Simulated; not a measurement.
Entries from a set of simulations; values are calculated unless marked as measured.

## Nb2NF2 MXene monolayer in a perpendicular field

The cell holds 5 atoms: 2 F, 2 Nb and 1 N. Cell: a = 3.252 Å, b = 3.252 Å, c = 22.680 Å, α = 90.0°, β = 90.0°, γ = 120.0°. Vacuum lies along c.

- method: plane-wave DFT, PBE-D3(BJ), built-in PAW (and 1 further level or step)
- program: unnamed code
- settings of one run: cutoff 420 eV, 18×18×1 k-mesh, smearing width 0.02585 eV, 1 layers, stack Nb2NF2 MXene monolayer
- cost: 4 runs, 3 min in all on 2 threads of Intel Xeon Platinum 8375C at 2.90GHz (Ice Lake), shared host (the runs of this entry)
- notes: The program’s warnings: xc potential rough in thin density. The first relaxation ran with spin and lost its moment, and the later runs have none; other magnetic states were not tried. Spin-orbit coupling is left out. The MXene’s terminations sit over the metal atoms of its far layer; the site over carbon or nitrogen, which some compounds prefer, was not run.
- gap without field: none
- work function, upper face: 3.91 eV
- equivalent conductor thickness, atoms held: 5.05 Å

The induced dipole equals that of a perfect conductor 5.05 Å thick, while the outer atoms lie 4.68 Å apart. There is no gap over 0.03 eV, with or without the field.

[Hosts, paths, dates, database ids (printed as entryN), source tags and the programs' standing remarks are cut or masked in the printed files.]

[Maps of the electrostatic potential energy from the program leave out the sawtooth potential of an applied field or a dipole correction, so their vacuum need not be flat; planar profiles and work functions include it.]
